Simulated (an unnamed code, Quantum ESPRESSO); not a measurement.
# Charging Be(0001), 4 layers, one monolayer of F on fcc sites, part 2 of 5

Wanted: the capacitance of Be(0001), 4 layers, one monolayer of F on fcc sites by the effective screening medium.

Quantum ESPRESSO 7.5; plane-wave DFT, PBE, GBRV ultrasoft pseudopotentials; geometry by the unnamed code with PAW datasets.

So far. Step 2 (Relaxation with the unnamed code): The relaxation lowers the energy by 83 meV an atom. Held were the atoms numbered 1 and 2; the forces quoted are those on the free ones.

### Step 3. SCF with pw.x: charge -0.0136 e

ESM with bc3 puts vacuum below and a metal electrode at the cell's upper end, z = c/2, which holds the counter charge and sets the zero of potential. tot_charge counts missing electrons, so a negative value adds electrons. The energies and forces that the log prints for charged cells are not used here.

Level of this step: plane-wave DFT, PBE, GBRV ultrasoft pseudopotentials (Quantum ESPRESSO 7.5).

Input file q0.in:

```
&control
  prefix = 'q0'
  outdir = './out'
  pseudo_dir = './pseudo'
  calculation = 'scf'
  tprnfor = .true.
/
&system
  ibrav = 0
  nat = 5
  ntyp = 2
  ecutwfc = 40
  ecutrho = 200
  occupations = 'smearing'
  smearing = 'mv'
  degauss = 0.02
  assume_isolated = 'esm'
  esm_bc = 'bc3'
  tot_charge = -0.0136
/
&electrons
  conv_thr = 1e-08
  mixing_beta = 0.4
  electron_maxstep = 120
  mixing_mode = 'local-TF'
/
ATOMIC_SPECIES
  Be  9.0122  be_pbe_v1.4.uspp.F.UPF
  F   18.9984  f_pbe_v1.4.uspp.F.UPF
CELL_PARAMETERS angstrom
  2.29000000001942 0.00000000000000 0.00000000000000
  1.14500000000971 1.98319817468318 0.00000000000000
  0.00000000000000 0.00000000000000 23.38264500000000
ATOMIC_POSITIONS crystal
  Be  0.666666666667 0.666666666667 0.017709334611
  Be  -0.000000000000 -0.000000000000 0.094442099511
  Be  0.666666666667 0.666666666667 0.171261681026
  Be  -0.000000000000 -0.000000000000 0.249746096790
  F   0.333333333333 0.333333333333 0.291494350430
K_POINTS automatic
  12 12 1 0 0 0
```

On the command line:

```
> OMP_NUM_THREADS=1 mpirun -n 2 pw.x -nk 2 -in q0.in > q0.out
```

Log:

```text
Program PWSCF v.7.5 starts
[citation notice left out]

     Parallel version (MPI & OpenMP), running on       2 processor cores
     Number of MPI processes:                 2
     Threads/MPI process:                     1

     MPI processes distributed on     1 nodes
[...]
Current dimensions of program PWSCF are:
     Max number of different atomic species (ntypx) = 10
     Max number of k-points (npk) =  40000
     Max angular momentum in pseudopotentials (lmaxx) =  4
     Message from routine setup:
     using ibrav=0 with symmetry is DISCOURAGED, use correct ibrav instead

     K-points division:     npool     =       2
     Subspace diagonalization in iterative solution of the eigenvalue problem:
     a serial algorithm will be used

     G-vector sticks info
     --------------------
     sticks:   dense  smooth     PW     G-vecs:    dense   smooth      PW
     Sum         253     199     73                34207    24411    4929

     Using Slab Decomposition

     bravais-lattice index     =            0
     lattice parameter (alat)  =       4.3275  a.u.
     unit-cell volume          =     716.6248 (a.u.)^3
     number of atoms/cell      =            5
     number of atomic types    =            2
     number of electrons       =        23.01
     number of Kohn-Sham states=           16
     kinetic-energy cutoff     =      40.0000  Ry
     charge density cutoff     =     200.0000  Ry
     scf convergence threshold =      1.0E-08
     mixing beta               =       0.4000
     number of iterations used =            8  local-TF  mixing
     Exchange-correlation=  SLA  PW   PBX  PBC
                           (   1   4   3   4   0   0   0)

     Effective Screening Medium Method
     =================================
     Boundary Conditions: Vacuum-Slab-Metal
     total charge in unit cell        =  -0.0136
     grid points for fit at edges     =        4

     celldm(1)=   4.327473  celldm(2)=   0.000000  celldm(3)=   0.000000
     celldm(4)=   0.000000  celldm(5)=   0.000000  celldm(6)=   0.000000

     crystal axes: (cart. coord. in units of alat)
               a(1) = (   1.000000   0.000000   0.000000 )
               a(2) = (   0.500000   0.866025   0.000000 )
               a(3) = (   0.000000   0.000000  10.210762 )

     reciprocal axes: (cart. coord. in units 2 pi/alat)
               b(1) = (  1.000000 -0.577350  0.000000 )
               b(2) = (  0.000000  1.154701  0.000000 )
               b(3) = (  0.000000  0.000000  0.097936 )

     PseudoPot. # 1 for Be read from file:
     ./pseudo/be_pbe_v1.4.uspp.F.UPF
     Pseudo is Ultrasoft, Zval =  4.0
     Generated by new atomic code, or converted to UPF format
     Using radial grid of  769 points,  6 beta functions with:
                l(1) =   0
                l(2) =   0
                l(3) =   0
                l(4) =   1
                l(5) =   1
                l(6) =   2
     Q(r) pseudized with 10 coefficients,  rinner =    1.000   1.000   1.000
                                                       1.000   1.000

     PseudoPot. # 2 for F  read from file:
     ./pseudo/f_pbe_v1.4.uspp.F.UPF
     Pseudo is Ultrasoft, Zval =  7.0
     Generated by new atomic code, or converted to UPF format
     Using radial grid of  799 points,  4 beta functions with:
                l(1) =   0
                l(2) =   0
                l(3) =   1
                l(4) =   1
     Q(r) pseudized with  8 coefficients,  rinner =    0.950   0.950   0.950

     atomic species   valence    mass     pseudopotential
     Be                4.00     9.01220     Be( 1.00)
     F                 7.00    18.99840     F ( 1.00)

      6 Sym. Ops. (no inversion) found

   Cartesian axes

     site n.     atom                  positions (alat units)
         1        Be     tau(   1) = (   1.0000000   0.5773503   0.1808258  )
         2        Be     tau(   2) = (   0.0000000   0.0000000   0.9643258  )
         3        Be     tau(   3) = (   1.0000000   0.5773503   1.7487123  )
         4        Be     tau(   4) = (   0.0000000   0.0000000   2.5500980  )
         5        F      tau(   5) = (   0.5000000   0.2886751   2.9763794  )

     number of k points=    19  Marzari-Vanderbilt smearing, width (Ry)=  0.0200
                       cart. coord. in units 2pi/alat
        k(    1) = (   0.0000000   0.0000000   0.0000000), wk =   0.0138889
        k(    2) = (   0.0000000   0.0962250   0.0000000), wk =   0.0833333
        k(    3) = (   0.0000000   0.1924501   0.0000000), wk =   0.0833333
        k(    4) = (   0.0000000   0.2886751   0.0000000), wk =   0.0833333
        k(    5) = (   0.0000000   0.3849002   0.0000000), wk =   0.0833333
        k(    6) = (   0.0000000   0.4811252   0.0000000), wk =   0.0833333
        k(    7) = (   0.0000000  -0.5773503   0.0000000), wk =   0.0416667
        k(    8) = (   0.0833333   0.1443376   0.0000000), wk =   0.0833333
        k(    9) = (   0.0833333   0.2405626   0.0000000), wk =   0.1666667
        k(   10) = (   0.0833333   0.3367877   0.0000000), wk =   0.1666667
[...]
k(   19) = (   0.3333333  -0.5773503   0.0000000), wk =   0.0277778

     Dense  grid:    34207 G-vectors     FFT dimensions: (  20,  20, 200)

     Smooth grid:    24411 G-vectors     FFT dimensions: (  18,  18, 180)

     Initial potential from superposition of free atoms

     starting charge      22.9994, renormalised to      23.0136

     negative rho (up, down):  1.252E-04 0.000E+00
     Starting wfcs are   24 randomized atomic wfcs

     Self-consistent Calculation

     iteration #  1     ecut=    40.00 Ry     beta= 0.40
     Davidson diagonalization with overlap
     ethr =  1.00E-02,  avg # of iterations =  6.3

     negative rho (up, down):  5.485E-06 0.000E+00

     total energy              =    -161.55386620 Ry
     estimated scf accuracy    <       0.27700905 Ry

     iteration #  2     ecut=    40.00 Ry     beta= 0.40
[...]
negative rho (up, down):  1.050E-06 0.000E+00

[...]
total energy              =    -161.60767780 Ry
     estimated scf accuracy    <       0.15366196 Ry

     iteration #  3     ecut=    40.00 Ry     beta= 0.40
[...]
c_bands:  1 eigenvalues not converged
[...]
iteration #  9     ecut=    40.00 Ry     beta= 0.40
[...]
c_bands:  1 eigenvalues not converged
     c_bands:  1 eigenvalues not converged
[...]
negative rho (up, down):  1.031E-06 0.000E+00

[...]
total energy              =    -161.63478315 Ry
     estimated scf accuracy    <       0.00309506 Ry

     iteration # 10     ecut=    40.00 Ry     beta= 0.40
[...]
c_bands:  1 eigenvalues not converged
[...]
negative rho (up, down):  2.138E-06 0.000E+00

[...]
total energy              =    -161.63509918 Ry
     estimated scf accuracy    <       0.00270488 Ry

     iteration # 11     ecut=    40.00 Ry     beta= 0.40
[...]
negative rho (up, down):  2.001E-03 0.000E+00

[...]
total energy              =    -161.63162192 Ry
     estimated scf accuracy    <       0.00275975 Ry

     iteration # 12     ecut=    40.00 Ry     beta= 0.40
[...]
c_bands:  2 eigenvalues not converged
     c_bands:  1 eigenvalues not converged
     c_bands:  1 eigenvalues not converged
     c_bands:  2 eigenvalues not converged
     c_bands:  2 eigenvalues not converged
[...]
negative rho (up, down):  4.489E-03 0.000E+00

[...]
total energy              =    -161.63219082 Ry
     estimated scf accuracy    <       0.00261201 Ry

     iteration # 13     ecut=    40.00 Ry     beta= 0.40
[...]
c_bands:  1 eigenvalues not converged
     c_bands:  1 eigenvalues not converged
     c_bands:  1 eigenvalues not converged
     c_bands:  1 eigenvalues not converged
     c_bands:  1 eigenvalues not converged
     c_bands:  1 eigenvalues not converged
[...]
negative rho (up, down):  2.219E-03 0.000E+00

[...]
total energy              =    -161.63326404 Ry
     estimated scf accuracy    <       0.00125423 Ry

     iteration # 14     ecut=    40.00 Ry     beta= 0.40
[...]
c_bands:  2 eigenvalues not converged
     c_bands:  2 eigenvalues not converged
     c_bands:  2 eigenvalues not converged
     c_bands:  2 eigenvalues not converged
     c_bands:  2 eigenvalues not converged
     c_bands:  2 eigenvalues not converged
     c_bands:  1 eigenvalues not converged
[...]
negative rho (up, down):  2.951E-03 0.000E+00

[...]
total energy              =    -161.63298374 Ry
     estimated scf accuracy    <       0.00316978 Ry

[...]
iteration # 20     ecut=    40.00 Ry     beta= 0.40
[...]
c_bands:  1 eigenvalues not converged
     c_bands:  2 eigenvalues not converged
     c_bands:  1 eigenvalues not converged
     c_bands:  2 eigenvalues not converged
     c_bands:  2 eigenvalues not converged
[...]
negative rho (up, down):  2.594E-04 0.000E+00

[...]
total energy              =    -161.63352691 Ry
     estimated scf accuracy    <       0.00000568 Ry

     iteration # 21     ecut=    40.00 Ry     beta= 0.40
[...]
negative rho (up, down):  1.206E-04 0.000E+00

[...]
total energy              =    -161.63355290 Ry
     estimated scf accuracy    <       0.00000100 Ry

     iteration # 22     ecut=    40.00 Ry     beta= 0.40
[...]
negative rho (up, down):  9.785E-05 0.000E+00

[...]
total energy              =    -161.63357285 Ry
     estimated scf accuracy    <       0.00000220 Ry

     iteration # 23     ecut=    40.00 Ry     beta= 0.40
[...]
c_bands:  1 eigenvalues not converged
[...]
negative rho (up, down):  1.643E-04 0.000E+00

[...]
total energy              =    -161.63359044 Ry
     estimated scf accuracy    <       0.00000048 Ry

     iteration # 24     ecut=    40.00 Ry     beta= 0.40
[...]
negative rho (up, down):  1.115E-04 0.000E+00

[...]
total energy              =    -161.63358486 Ry
     estimated scf accuracy    <       0.00000031 Ry

     iteration # 25     ecut=    40.00 Ry     beta= 0.40
[...]
negative rho (up, down):  1.128E-04 0.000E+00

[...]
total energy              =    -161.63357548 Ry
     estimated scf accuracy    <       0.00000003 Ry

     iteration # 26     ecut=    40.00 Ry     beta= 0.40
[...]
c_bands:  2 eigenvalues not converged
     c_bands:  2 eigenvalues not converged
     c_bands:  1 eigenvalues not converged
[...]
negative rho (up, down):  1.104E-04 0.000E+00

[...]
total energy              =    -161.63357343 Ry
     estimated scf accuracy    <       0.00000002 Ry

     iteration # 27     ecut=    40.00 Ry     beta= 0.40
[...]
negative rho (up, down):  1.213E-04 0.000E+00

[...]
End of self-consistent calculation

          k = 0.0000 0.0000 0.0000 (  3131 PWs)   bands (ev):

  -103.1707-101.5165-101.3917-101.3114 -30.5683 -12.9955 -11.7897 -10.0204
    -7.8072  -7.7528  -7.7528  -4.6275   0.7151   1.3869   2.6741   3.3448

          k = 0.0000 0.0962 0.0000 (  3133 PWs)   bands (ev):

  -103.1698-101.5157-101.3909-101.3106 -30.4636 -12.8477 -11.6167  -9.8461
    -8.2252  -7.8471  -7.5972  -4.4024   0.9421   1.5435   2.9337   3.5823

          k = 0.0000 0.1925 0.0000 (  3107 PWs)   bands (ev):

  -103.1674-101.5134-101.3885-101.3085 -30.1658 -12.4347 -11.0942  -9.4441
    -9.2714  -8.0980  -7.0046  -3.7391   1.4658   2.0926   3.6721   4.2865

          k = 0.0000 0.2887 0.0000 (  3068 PWs)   bands (ev):

  -103.1640-101.5102-101.3854-101.3056 -29.7269 -11.8891 -10.8284 -10.2044
    -8.4279  -8.4263  -6.0368  -2.6958   1.7536   3.2564   4.6554   5.4077

          k = 0.0000 0.3849 0.0000 (  3052 PWs)   bands (ev):

  -103.1608-101.5071-101.3824-101.3027 -29.2423 -12.3875 -11.0970  -8.9328
    -8.7397  -7.1966  -4.7693  -1.6182   1.1780   3.3010   4.8918   5.2298

          k = 0.0000 0.4811 0.0000 (  3036 PWs)   bands (ev):

  -103.1584-101.5049-101.3802-101.3007 -28.8508 -13.3518 -10.6571  -8.9605
    -7.3152  -5.7335  -3.6422  -2.1542   0.8755   1.7583   3.3006   5.4326

[...]
the Fermi energy is    -1.9683 ev

!    total energy              =    -161.63357553 Ry
     estimated scf accuracy    <          5.6E-09 Ry
     smearing contrib. (-TS)   =       0.00032487 Ry
     internal energy E=F+TS    =    -161.63390040 Ry

     The total energy is F=E-TS. E is the sum of the following terms:
     one-electron contribution =   -9485.74768553 Ry
     hartree contribution      =    4726.14751545 Ry
     xc contribution           =     -29.80842344 Ry
     ewald contribution        =    4627.77469312 Ry

     convergence has been achieved in  27 iterations

     Forces acting on atoms (cartesian axes, Ry/au):

     atom    1 type  1   force =     0.00000000    0.00000000   -0.00224134
     atom    2 type  1   force =    -0.00000000   -0.00000000    0.00252405
     atom    3 type  1   force =     0.00000000    0.00000000    0.00153719
     atom    4 type  1   force =     0.00000000    0.00000000   -0.00987932
     atom    5 type  2   force =     0.00000000    0.00000000    0.00838567

     Total force =     0.013479     Total SCF correction =     0.000234

[...]
=------------------------------------------------------------------------------=
   JOB DONE.
=------------------------------------------------------------------------------=
[...]
```

Numbers from this step:

| Property | Result |
| --- | --- |
| Fermi energy | -1.968 eV |
| vacuum line at the lower end of the cell, over the Fermi level | 5.186 eV |
| slope of the potential above | -0.5428 eV/Å |
| vacuum line at the upper end of the cell, over the Fermi level | 1.968 eV |

Electrostatic potential energy of an electron; zero at the Fermi level. Potential energy, planar mean against z:

```
z (Å)  potential energy, planar mean (eV)
-11.5                                5.19
-11.0                                5.19
-10.5                                5.19
-10.0                                5.19
 -9.5                                5.19
 -9.0                                5.19
 -8.5                                5.19
 -8.0                                5.19
 -7.5                                5.19
 -7.0                                5.19
 -6.5                                5.19
 -6.0                                5.19
 -5.5                                5.19
 -5.0                                5.19
 -4.5                                5.19
 -4.0                                5.19
 -3.5                                5.18
 -3.0                                5.18
 -2.5                                5.17
 -2.0                                5.11
 -1.5                                4.90
 -1.0                                4.11
 -0.5                                1.44
  0.0                               -5.52
  0.5                               -7.25
  1.0                               -3.46
  1.5                               -2.13
  2.0                               -7.60
  2.5                               -7.22
  3.0                               -1.78
  3.5                               -5.14
  4.0                               -8.04
  4.5                               -4.99
  5.0                               -1.57
  5.5                               -8.37
  6.0                               -10.4
  6.5                               -12.9
  7.0                               -11.5
  7.5                                1.80
  8.0                                3.65
  8.5                                3.65
  9.0                                3.42
  9.5                                3.15
 10.0                                2.88
 10.5                                2.61
 11.0                                2.34
 11.5                                2.07
```

The run needed 27 iterations to bring the estimated error under 1e-08 Ry.

Inside the slab this potential holds the local part of the pseudopotentials, which can be repulsive at the nuclei; only its value in the vacuum has a meaning of its own.

Gauss's law asks for a slope of 180.95 q/A = -0.542 eV/Å in the gap; the run gives -0.543.

### Step 4. Self-consistent run: charge -0.0068 e

The charge is stepped; where the run before has converged, its density is the start.

q1.in, as its differences from the input of step 3:

```diff
@@ -1,3 +1,3 @@
 &control
-  prefix = 'q0'
+  prefix = 'q1'
   outdir = './out'
@@ -18,3 +18,3 @@
   esm_bc = 'bc3'
-  tot_charge = -0.0136
+  tot_charge = -0.0068
 /
@@ -25,2 +25,3 @@
   mixing_mode = 'local-TF'
+  startingpot = 'file'
 /
```

On the command line:

```
> cp -r out/q0.save out/q1.save
> OMP_NUM_THREADS=1 mpirun -n 2 pw.x -nk 2 -in q1.in > q1.out
```

Log:

```text
[banner, memory and clock lines left out]
Program PWSCF v.7.5 starts
[...]
Message from routine setup:
[...]
number of electrons       =        23.01
     number of Kohn-Sham states=           16
     kinetic-energy cutoff     =      40.0000  Ry
     charge density cutoff     =     200.0000  Ry
[...]
number of k points=    19  Marzari-Vanderbilt smearing, width (Ry)=  0.0200
[...]
Dense  grid:    34207 G-vectors     FFT dimensions: (  20,  20, 200)
[...]
The initial density is read from file :
[...]
negative rho (up, down):  1.212E-04 0.000E+00
     Starting wfcs are   24 randomized atomic wfcs
[...]
negative rho (up, down):  2.786E-04 0.000E+00
[...]
estimated scf accuracy    <       0.03975641 Ry
[...]
negative rho (up, down):  6.161E-04 0.000E+00
[...]
estimated scf accuracy    <       0.01218739 Ry
[...]
negative rho (up, down):  6.373E-04 0.000E+00
[...]
estimated scf accuracy    <       0.00065064 Ry
[...]
negative rho (up, down):  4.015E-04 0.000E+00
[...]
estimated scf accuracy    <       0.00063405 Ry
[...]
negative rho (up, down):  7.856E-05 0.000E+00
[...]
estimated scf accuracy    <       0.00007500 Ry
[...]
negative rho (up, down):  4.847E-05 0.000E+00
[...]
estimated scf accuracy    <       0.00002010 Ry
[...]
negative rho (up, down):  3.836E-06 0.000E+00
[...]
estimated scf accuracy    <       0.00005330 Ry
[...]
negative rho (up, down):  3.908E-06 0.000E+00
[...]
estimated scf accuracy    <       0.00001463 Ry
[...]
negative rho (up, down):  1.947E-05 0.000E+00
[...]
estimated scf accuracy    <       0.00000691 Ry
[...]
negative rho (up, down):  3.518E-05 0.000E+00
[...]
estimated scf accuracy    <       0.00000303 Ry
[...]
negative rho (up, down):  4.030E-05 0.000E+00
[...]
estimated scf accuracy    <       0.00000729 Ry
[...]
negative rho (up, down):  6.913E-05 0.000E+00
[...]
estimated scf accuracy    <       0.00000067 Ry
[...]
negative rho (up, down):  7.653E-05 0.000E+00
[...]
estimated scf accuracy    <       0.00000038 Ry
[...]
negative rho (up, down):  1.071E-04 0.000E+00
[...]
estimated scf accuracy    <       0.00000012 Ry
[...]
negative rho (up, down):  1.094E-04 0.000E+00
[...]
estimated scf accuracy    <       0.00000006 Ry
[...]
negative rho (up, down):  1.203E-04 0.000E+00
[...]
estimated scf accuracy    <       0.00000005 Ry
[...]
negative rho (up, down):  1.230E-04 0.000E+00
[...]
the Fermi energy is    -3.2220 ev
!    total energy              =    -161.63227633 Ry
     estimated scf accuracy    <          5.7E-09 Ry
     smearing contrib. (-TS)   =       0.00027813 Ry
     internal energy E=F+TS    =    -161.63255447 Ry
[...]
one-electron contribution =   -9483.69132507 Ry
     hartree contribution      =    4724.08698218 Ry
     xc contribution           =     -29.80290470 Ry
     ewald contribution        =    4627.77469312 Ry
     convergence has been achieved in  17 iterations
[...]
Total force =     0.007999     Total SCF correction =     0.000133
[...]
```

Read from the output:

* Fermi energy: -3.222 eV
* vacuum line at the lower end of the cell, over the Fermi level: 5.188 eV
* slope of the potential above: -0.2714 eV/Å
* vacuum line at the upper end of the cell, over the Fermi level: 3.222 eV

The electrode's potential over the Fermi level goes from 1.968 to 3.222 eV, the far face's from 5.186 to 5.188 eV.

(Continued in part 3 of 5.)

[Logs are printed without paths, hosts, clocks, repeated set-up lines and the standing remarks that a program may print on its own settings, such as how far it seeks lower states.]

[Hosts, paths, dates, database ids (printed as entryN), source tags and the programs' standing remarks are cut or masked in the printed files.]

[Maps of the electrostatic potential energy from the unnamed code leave out the sawtooth potential of an applied field or a dipole correction, so their vacuum need not be flat; planar profiles and work functions include it.]
